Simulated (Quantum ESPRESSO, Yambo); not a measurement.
# Quasiparticle gap of SnO2 (1T monolayer) in Yambo, part 2 of 2

Wanted: ground state, empty states, screening and self-energy for SnO2 (1T monolayer).

Quantum ESPRESSO 7.5 and Yambo 5.3.0; PBE and many-body steps on it, plane waves. Known limits of the many-body steps: not at the basis limit; no spin-orbit coupling.

So far. Step 3 (Bands along the symmetry lines): The gap is 2.552 eV, as in the run before at this level. Step 4 (Empty states on the mesh, 9×9×1 mesh, 263 bands): On this mesh the gap is 2.556 eV.

## (5) Conversion and set-up

This step: Yambo 5.3.0; conversion and set-up on PBE, plane waves, norm-conserving pseudopotentials.

The states are converted to the many-body program's format and the q mesh is built.

Run with:

```console
> (cd o/x.save; p2y > p2y.log; mv SAVE ../..); yambo > setup.log
```

Output:

```text
 Yambo, version 5.3.0

 [02] CORE Variables Setup
 =========================

  [02.01] Unit cells
  ==================

  Cell kind             :  HCP
  Atoms in the cell     :  Sn  O
  number of Sn atoms    :  1
  number of O  atoms    :  2

  List of atomic masses
  Mass of Sn    :  118.7100
  Mass of O     :  15.99900

  List of atomic coordinates    : [cc]
  Sn1       :   0.00000   0.00000  13.22808  order 1
  O1       : -0.49465E-09   3.5296       15.142      order 2
  O2       :   3.05676   1.76482  11.31415  order 3

  Alat factors          :   6.11352   5.29446  26.45617 [a.u.]
  Direct lattice volume :  856.3271 [a.u.]
  Direct lattice vectors:  A[ 1 ]  A[ 2 ]  A[ 3 ]
   A[ 1 ]:   1.0000      0.35693E-10   0.0000      [iru]
    6.1135      0.18897E-09   0.0000      [cc]
   A[ 2 ]: -0.500000  1.000000  0.000000  [iru]
  -3.056758  5.294460  0.000000  [cc]
   A[ 3 ]:  0.000000  0.000000  1.000000  [iru]
    0.00000   0.00000  26.45617  [cc]

  Recip. lattice volume :  0.289668 [a.u.]
  Recip. lattice vectors:  B[ 1 ]  B[ 2 ]  B[ 3 ]
   B[ 1 ]:  1.000000  0.500000  0.000000  [iku]
   1.027753  0.593374 -0.000000  [cc]
   B[ 2 ]: -0.35693E-10   1.0000       0.0000      [iku]
  -0.36683E-10   1.1867       0.0000      [cc]
   B[ 3 ]:  0.000000  0.000000  1.000000  [iku]
   0.000000 -0.000000  0.237494  [cc]

  [02.02] Symmetries
  ==================

  Inversion symmetry    : yes
  Spatial inversion     : yes
  Inversion index       :   7
  K-space Time-reversal : no
  Magnetic symmetries   : no
  Group table correct   : yes
  Symmetries units      :  [cc]

   [S  1]:   1.0000      0.47725E-26   0.0000     -0.34457E-16   1.0000       0.0000       0.0000       0.0000       1.0000
   [S  2]:   1.0000      0.61821E-10   0.0000      0.10708E-09  -1.0000       0.0000       0.0000       0.0000      -1.0000
   [S  3]: -0.500000  0.866025  0.000000 -0.866025 -0.500000  0.000000  0.000000  0.000000  1.000000
[...]
[S 11]:  0.500000  0.866025  0.000000  0.866025 -0.500000  0.000000  0.000000  0.000000  1.000000
   [S 12]:  0.500000 -0.866025  0.000000 -0.866025 -0.500000  0.000000  0.000000  0.000000  1.000000

  [02.03] Reciprocal space
  ========================

  nG shells         :   4175
  nG charge         :   89057
  nG WFs            :  13605
  nC WFs            :  11199
  G-vecs. in first 80 shells:  [ Number ]
     1    3    5    7    9   15   17   29   41
    53   55   67   69   81   93   95  107  113
   125  137  139  151  163  175  181  193  195
[...]
787   799   823   825   837   849   861   873
  ...
  Shell energy in first 80 shells:  [ mHa ]
[...]
5524.96      5527.54      5634.33      5636.91      5944.55      6173.60      6229.15      6231.73      6311.18
    6337.66      6345.39      6365.86      6450.47      6591.47      6734.20      6788.89      6877.79      6878.65
[...]
WF components:  11121
  K [ 3]         [rlu]:  0.78935E-27  0.22222       0.0000
         WF components:  11095
[...]
K [ 8]         [rlu]:  0.111111  0.333333  0.000000
[...]
K [ 9]         [rlu]:  0.111111  0.444444  0.000000
[...]
K [10]         [rlu]:  0.222222  0.222222  0.000000
[...]
K [11]         [rlu]:  0.222222  0.333333  0.000000
         WF components:  11170
  K [12]         [rlu]:  0.333333  0.333333  0.000000
         WF components:  11199

  [02.05] Energies & Occupations
  ==============================

  [X] === General ===
  [X] Electronic Temperature                        :  0.000000  0.000000 [eV K]
  [X] Bosonic    Temperature                        :  0.000000  0.000000 [eV K]
  [X] Finite Temperature mode                       : no
  [X] El. density                                   :  0.26794E+24 [cm-3]
  [X] Fermi Level                                   : -2.951280 [eV]

  [X] === Gaps and Widths ===
  [X] Conduction Band Min                           :  2.556027 [eV]
  [X] Valence Band Max                              :  0.000000 [eV]
  [X] Filled Bands                                  :  17
  [X] Empty Bands                                   :   18  263
  [X] Direct Gap                                    :  3.088153 [eV]
  [X] Direct Gap localized at k                     :  1
  [X] Indirect Gap                                  :  2.556027 [eV]
  [X] Indirect Gap between kpts                     :  10   1
  [X] Last valence band width                       :  0.532127 [eV]
  [X] 1st conduction band width                     :  3.583984 [eV]

  E @ K [ 1]:  [eV]
  -127.5720  -83.4155  -83.3320  -83.3320  -19.9163  -19.7313  -19.7313  -19.5498
[...]
occ @ K [ 1]
[...]
E @ K [ 2]:  [eV]
[...]
occ @ K [ 2]
[...]
E @ K [ 3]:  [eV]
[...]
occ @ K [ 3]
[...]
E @ K [ 8]:  [eV]
[...]
occ @ K [ 8]
[...]
E @ K [ 9]:  [eV]
[...]
occ @ K [ 9]
[...]
E @ K [10]:  [eV]
[...]
occ @ K [10]
[...]
E @ K [11]:  [eV]
[...]
occ @ K [11]
[...]
E @ K [12]:  [eV]
[...]
occ @ K [12]
[...]
0.000000  0.000000  0.000000  0.000000  0.000000  0.000000  0.000000  0.000000
   0.000000  0.000000  0.000000  0.000000  0.000000  0.000000  0.000000  0.000000

 [03] Transferred momenta grid and indexing
 ==========================================

 IBZ Q-points                                      :  12
 BZ  Q-points                                      :   81

 K/Q-points units:
 rlu = crystal or reduced units; cc = cartesian coordinates; iku = interal k-units

 Q [ 1]         [rlu]:  0.000000  0.000000  0.000000
 Q [ 2]         [rlu]: -0.44209E-17  0.11111       0.0000
 Q [ 3]         [rlu]: -0.88417E-17  0.22222       0.0000
[...]
Q [ 8]         [rlu]:  0.111111  0.333333  0.000000
 Q [ 9]         [rlu]:  0.111111  0.444444  0.000000
 Q [10]         [rlu]:  0.222222  0.222222  0.000000
 Q [11]         [rlu]:  0.222222  0.333333  0.000000
 Q [12]         [rlu]:  0.333333  0.333333  0.000000

  [03.01] X indexes
  =================

   [03.01.01] Sigma indexes
   ========================

 [06] Game Over & Game summary
```

## (6) Screening and self-energy, 9×9×1 mesh, 131 bands, screening to 142.9 eV

Now the one-shot GW correction: screening in the RPA, then the self-energy of the levels asked for.

This step: G0W0 on PBE, plane waves, norm-conserving pseudopotentials.

gw2.in reads:

```
HF_and_locXC
gw0
dyson
ppa
em1d
rim_cut
rim_w
RandQpts= 3000000
RandGvec= 100 RL
CUTGeo= "slab z"
RandGvecW= 9 RL
EXXRLvcs= 84 Ry
VXCRLvcs= 336 Ry
Chimod= "HARTREE"
% BndsRnXp
 1 | 131 |
%
NGsBlkXp= 10.5 Ry
% LongDrXp
 1 | 1 | 0 |
%
% GbndRnge
 1 | 131 |
%
DysSolver= "n"
ExtendOut
PPAPntXp= 27.21138 eV
% QPkrange
 10 | 10 | 16 | 19 |
 1 | 1 | 16 | 19 |
%
```

Run with:

```console
> OMP_NUM_THREADS=1 mpirun -n 4 yambo -F gw2.in -J gw2 -C gw2 > gw2.log
```

Output:

```text
 Yambo, version 5.3.0

 [02] CORE Variables Setup
 =========================

  [... cell, symmetries and grids as in the set-up ...]

  [02.05] Energies & Occupations
  ==============================

  [X] === General ===
  [X] Electronic Temperature                        :  0.000000  0.000000 [eV K]
  [X] Bosonic    Temperature                        :  0.000000  0.000000 [eV K]
  [X] Finite Temperature mode                       : no
  [X] El. density                                   :  0.26794E+24 [cm-3]
  [X] Fermi Level                                   : -2.951280 [eV]

  [X] === Gaps and Widths ===
  [X] Conduction Band Min                           :  2.556027 [eV]
  [X] Valence Band Max                              :  0.000000 [eV]
  [X] Filled Bands                                  :  17
  [X] Empty Bands                                   :   18  263
  [X] Direct Gap                                    :  3.088153 [eV]
  [X] Direct Gap localized at k                     :  1
  [X] Indirect Gap                                  :  2.556027 [eV]
  [X] Indirect Gap between kpts                     :  10   1
  [X] Last valence band width                       :  0.532127 [eV]
  [X] 1st conduction band width                     :  3.583984 [eV]

 [03] Transferred momenta grid and indexing
 ==========================================

 IBZ Q-points                                      :  12
 BZ  Q-points                                      :   81

 K/Q-points units:
 rlu = crystal or reduced units; cc = cartesian coordinates; iku = interal k-units

 Q [ 1]         [rlu]:  0.000000  0.000000  0.000000
 Q [ 2]         [rlu]: -0.44209E-17  0.11111       0.0000
 Q [ 3]         [rlu]: -0.88417E-17  0.22222       0.0000
 Q [ 4]         [rlu]: -0.13263E-16  0.33333       0.0000
 Q [ 5]         [rlu]: -0.17683E-16  0.44444       0.0000
 Q [ 6]         [rlu]:  0.111111  0.111111  0.000000
 Q [ 7]         [rlu]:  0.111111  0.222222  0.000000
 Q [ 8]         [rlu]:  0.111111  0.333333  0.000000
 Q [ 9]         [rlu]:  0.111111  0.444444  0.000000
 Q [10]         [rlu]:  0.222222  0.222222  0.000000
 Q [11]         [rlu]:  0.222222  0.333333  0.000000
 Q [12]         [rlu]:  0.333333  0.333333  0.000000

 [04] Coloumb potential Random Integration (RIM)
 ===============================================

 Performing RIM of v_slab

  [04.01] RIM initialization
  ==========================

  * Diagonal components only detected *

  8 x (sBL volume)        :  0.028609 [a.u.]
  sBZ random points       :  3000000
  Points outside the sBZ  :  24000829
  RL volume               :  0.289668 [a.u.]
  Integrated volume       :  0.289658 [a.u.]

  [04.02] RIM integrals
  =====================

  Gamma point sphere radius             :  0.030961 [a.u.]
  Points outside the sphere             :  2398884
  [Int_sBZ(q=0) 1/q^2]*(Vol_sBZ)^(-1/3) =:  7.234419
                                 should be <:  7.795600

  Summary of Coulomb integrals for non-metallic bands |Q|[au] RIM/Bare

  Q [1] 0.100000E-4 0.928013 * Q [2] 0.131861 0.895916
  Q [6] 0.228390 0.986431 * Q [3] 0.263722 0.997775
  Q [7] 0.348871 1.008275 * Q [4] 0.395582 1.009211
  Q [10] 0.456779 1.008870 * Q [8] 0.475431 1.008537
  Q [5] 0.527443 1.007563 * Q [11] 0.574768 1.006716
  Q [9] 0.604262 1.006179 * Q [12] 0.685169 1.004977
  Non-periodic chartesian directions : none
  Optical renormalization            :  26.45617 [au]
  Polarizability dimension           : length

 [05] Coloumb potential CutOffslab
 =================================

 Cut directionsZ
 Slab Cutoff:Z
 Symmetry test passed : yes

 [WARNING] [Xp] User bands 1-131 break level degeneracy

 [06] Dipoles
 ============

  [06.01] Setup: observables and procedures
  =========================================

 [07] Dynamic Dielectric Matrix (PPA)
 ====================================

 [WR./gw2//ndb.pp]---------------------------------------------------------------
  Brillouin Zone Q/K grids (IBZ/BZ)                :   12   81   12   81
  RL vectors                                       :  13619 [WF]
  Coulomb cutoff potential                         : slab z
  Electronic Temperature                           :  0.000000 [K]
  Bosonic    Temperature                           :  0.000000 [K]
  PPA    diel. fun.  energies                      : Perdew, Burke & Ernzerhof(X)+Perdew, Burke & Ernzerhof(C)
  wavefunctions                                    : Perdew, Burke & Ernzerhof(X)+Perdew, Burke & Ernzerhof(C)
  Global Gauge                                     : length
  X matrix size                                    :   465
  X band range                                     :    1  131
  X e/h energy range                               : -1.000000 -1.000000 [eV]
  X Time ordering                                  : R
  X Hxc Kernel                                     : HARTREE
  X Drude frequency                                :  0.000000  0.000000
  X poles                                          :  100.0000 [o/o]
  RL vectors in the sum                            :  13619
  [r,Vnl] included                                 : yes
  Field direction                                  :  0.707107E-5  0.707107E-5   0.00000
  BZ energy Double Grid                            : no
  BZ energy DbGd points                            : 0
  BZ Q point size factor                           : -1.000000
  X Optical Averaged directions                    : none

 [08] Local Exchange-Correlation + Non-Local Fock
 ================================================

 [VXC] Plane waves :   89057
 [EXS] Plane waves :  11159

 QP @ state[ 1 ] K range:  1  1
 QP @ state[ 1 ] b range:  16  19
 QP @ state[ 2 ] K range:  10  10
 QP @ state[ 2 ] b range:  16  19

 [xc] Functional : Perdew, Burke & Ernzerhof(X)+Perdew, Burke & Ernzerhof(C)
 [xc] LIBXC used to calculate xc functional
  PP Number of Atomic Species                      :  2
  NLCC RL compoments                               :   89057
  PP Number of Atomic Species                      :  2
  NLCC RL compoments                               :   89057

 [xc] E_xc :  -24.91480 [Ha]
      E_xc :  -49.82960 [Ry]

  Local XC kind (lXC) : Perdew, Burke & Ernzerhof(X)+Perdew, Burke & Ernzerhof(C)
  Non-Local XC kind (nlXC) : Hartree-Fock

  Corrections @ K [1] :  [eV]
 <16|nlXC|16> = -25.14570 -0.39922E-17 <16|lXC|16> = -20.24149 -0.37763E-15
 <17|nlXC|17> = -23.47795 -0.50398E-17 <17|lXC|17> = -17.88619  0.12224E-30
 <18|nlXC|18> = -12.25448  0.20812E-17 <18|lXC|18> = -15.50581  0.15812E-27
 <19|nlXC|19> = -8.291348  0.71669E-18 <19|lXC|19> = -12.54717 -0.75527E-15

  Corrections @ K [10] :  [eV]
 <16|nlXC|16> = -24.70367 -0.14730E-16 <16|lXC|16> = -19.28884 -0.18882E-15
 <17|nlXC|17> = -25.28462 -0.67892E-18 <17|lXC|17> = -19.69011 -0.18882E-15
 <18|nlXC|18> = -13.54487 -0.15468E-17 <18|lXC|18> = -18.81215  0.33043E-15
 <19|nlXC|19> = -6.816742 -0.80701E-19 <19|lXC|19> = -11.91809  0.47204E-16

 [09] Dyson equation: Newton solver
 ==================================

  [09.01] RIM-W interpolation
  ===========================

  [WARNING] RIM-W works only for 2D semiconductors with slab cutoff
  Found compatible q grid: 2D
  q_min[ 1 ]:  0.11111      0.29066E-12   0.0000     [rlu]
   0.111111  0.055556  0.000000 [iku]
  q_min[ 2 ]:  0.44209E-17  0.11111       0.0000     [rlu]
  -0.39658E-11  0.11111       0.0000     [iku]
  G-vectors :   9
  G-vectors loaded:   61
  Number of interpolated frequencies:  2

  Evaluating coefficients q = 0
  Evaluating coefficients q = 0

  [09.02] RIM-W integrals
  =======================

  8 x (sBL volume)        :  0.028609 [a.u.]
  sBZ random points       :  3000000
  Points outside the sBZ  :  24000829
  RL volume               :  0.289668 [a.u.]
  Integrated volume       :  0.289658 [a.u.]

  [09.03] RIM integrals
  =====================

  Comparison between head Wc = W - v averages: < Wc > [au] RIM-W/RIM

   < -Wc [Q = 1] > 0.127187E-1 0.833765E-5 * < -Wc [Q = 2] > 0.003623 0.003531
   < -Wc [Q = 3] > 0.837214E-3 0.826933E-3 * < -Wc [Q = 4] > 0.309184E-3 0.306471E-3
   < -Wc [Q = 5] > 0.145361E-3 0.144489E-3 * < -Wc [Q = 6] > 0.001167 0.001152
   < -Wc [Q = 7] > 0.426139E-3 0.422252E-3 * < -Wc [Q = 8] > 0.192541E-3 0.191367E-3
   < -Wc [Q = 9] > 0.100885E-3 0.100464E-3 * < -Wc [Q = 10] > 0.214913E-3 0.213663E-3
   < -Wc [Q = 11] > 0.116707E-3 0.116264E-3 * < -Wc [Q = 12] > 0.719648E-4 0.717871E-4

  Comparison between head Wc = W - v averages: < Wc > [au] RIM-W/RIM

   < -Wc [G = 1,G`=0] > 0.127187E-1 0.833765E-5 * < -Wc [G = 2,G`=0] >-0.921657E-3  0.00000
   < -Wc [G = 3,G`=0] >-0.921684E-3  0.00000 * < -Wc [G = 4,G`=0] > 0.320063E-4  0.00000
   < -Wc [G = 5,G`=0] > 0.320093E-4  0.00000 * < -Wc [G = 6,G`=0] > 0.181689E-4  0.00000
   < -Wc [G = 7,G`=0] > 0.181635E-4  0.00000 * < -Wc [G = 8,G`=0] >-0.819510E-5  0.00000
   < -Wc [G = 9,G`=0] >-0.819470E-5  0.00000

 [10] G0W0 (W PPA)
 =================

 [  GW  ] Bands range     :    1  131
 [GW/PPA] G damping       :  0.100000 [eV]

 QP @ state[ 1 ] K range:  1  1
 QP @ state[ 1 ] b range:  16  19
 QP @ state[ 2 ] K range:  10  10
 QP @ state[ 2 ] b range:  16  19

  Sc/G bands                                       :    1  131
  Sc/G damping                                     :  0.100000 ev
  Sc bands terminator                              : no
  Sx RL components                                 :  11159

  QP @ state[ 1 ] K range                          :  1  1
  QP @ state[ 1 ] b range                          :  16  19
  QP @ state[ 2 ] K range                          :  10  10
  QP @ state[ 2 ] b range                          :  16  19
  GF energies kind                                 : Perdew, Burke & Ernzerhof(X)+Perdew, Burke & Ernzerhof(C)
  GF WF`s kind                                     : Perdew, Burke & Ernzerhof(X)+Perdew, Burke & Ernzerhof(C)
  Xs energies kind                                 : Perdew, Burke & Ernzerhof(X)+Perdew, Burke & Ernzerhof(C)
  Xs WF`s kind                                     : Perdew, Burke & Ernzerhof(X)+Perdew, Burke & Ernzerhof(C)

 [14] Game Over & Game summary
```

This step gave:

```
G0W0 gap on the points computed              : 4.873 eV
starting gap on the mesh                     : 2.556 eV
k of the valence top                         : 0.2222, 0.2222, 0
k of the conduction bottom                   : 0, 0, 0
least direct G0W0 gap on the computed points : 5.487 eV
Z at the valence top                         : 0.7747
Z at the conduction bottom                   : 0.8300
```

The gap on the mesh goes from 2.56 eV to 4.87 eV, a correction of +2.32 eV.

Limits: finite bands, cutoff and mesh; no spin-orbit coupling. v1 is the top filled band, c1 the lowest empty one. The levels before and after the correction (eV, zero at the valence-band top of each column):

```tsv
	conduction bottom	valence top
Kohn-Sham	2.56	0.00
G0W0	4.87	0.00
```

```tsv
	level	energy (eV)
Kohn-Sham	Γ v2	-0.741
Kohn-Sham	Γ v1	-0.532
Kohn-Sham	Γ c1	2.556
Kohn-Sham	Γ c2	5.740
Kohn-Sham	(0.222 0.222 0) v2	-0.530
Kohn-Sham	(0.222 0.222 0) v1	0.000
Kohn-Sham	(0.222 0.222 0) c1	5.569
Kohn-Sham	(0.222 0.222 0) c2	8.566
G0W0	Γ v2	-0.613
G0W0	Γ v1	-0.715
G0W0	Γ c1	4.873
G0W0	Γ c2	7.992
G0W0	(0.222 0.222 0) v2	-0.563
G0W0	(0.222 0.222 0) v1	0.000
G0W0	(0.222 0.222 0) c1	8.736
G0W0	(0.222 0.222 0) c2	10.997
```

## (7) Where the time went

Times are wall times on the hardware named with each run, good to a factor of about two.

```tsv
step	time	memory (GiB)
ground state	23 s	0.49
bands along the symmetry lines	7.4 s	0.37
empty states on the mesh	1.7 min	1.2
```

## (8) What came out

```json
{"PBE gap": "2.55 eV, indirect", "G0W0 gap on the mesh": "4.87 eV", "GW settings": "9×9×1 mesh, 131 bands, screening to 142.9 eV, Godby-Needs plasmon pole", "known limits": "not at the basis limit; no spin-orbit coupling"}
```

**Reading.** G0W0 moves the gap on the mesh from 2.56 eV to 4.87 eV (+2.32 eV), with Z of 0.77 and 0.83 at the edges. Only 2 of the mesh's irreducible points were corrected, so a valley elsewhere could overtake. The dearest step here is «screening and self-energy». Bands and cutoff are finite, so the gap is not at the basis limit. The miss can reach some tenths of an eV and take either sign; the mesh is an error of its own. In the G0W0 run levels were corrected at 2 k points alone, so a gap called «on the mesh» is the least over those, and an edge elsewhere would be missed. The many-body steps are scalar-relativistic: spin-orbit coupling is not in them.

[Paths, hosts, dates, memory and timing lines, banners, echoed tables and standing remarks are left out of the program output.]

[Logs are printed without paths, hosts, clocks, repeated set-up lines and the standing remarks that a program may print on its own settings, such as how far it seeks lower states.]

[Runs of the session that timed out or met a known fault of the program may be left out.]

[Hosts, paths, dates, database ids (printed as entryN), source tags and the programs' standing remarks are cut or masked in the printed files.]
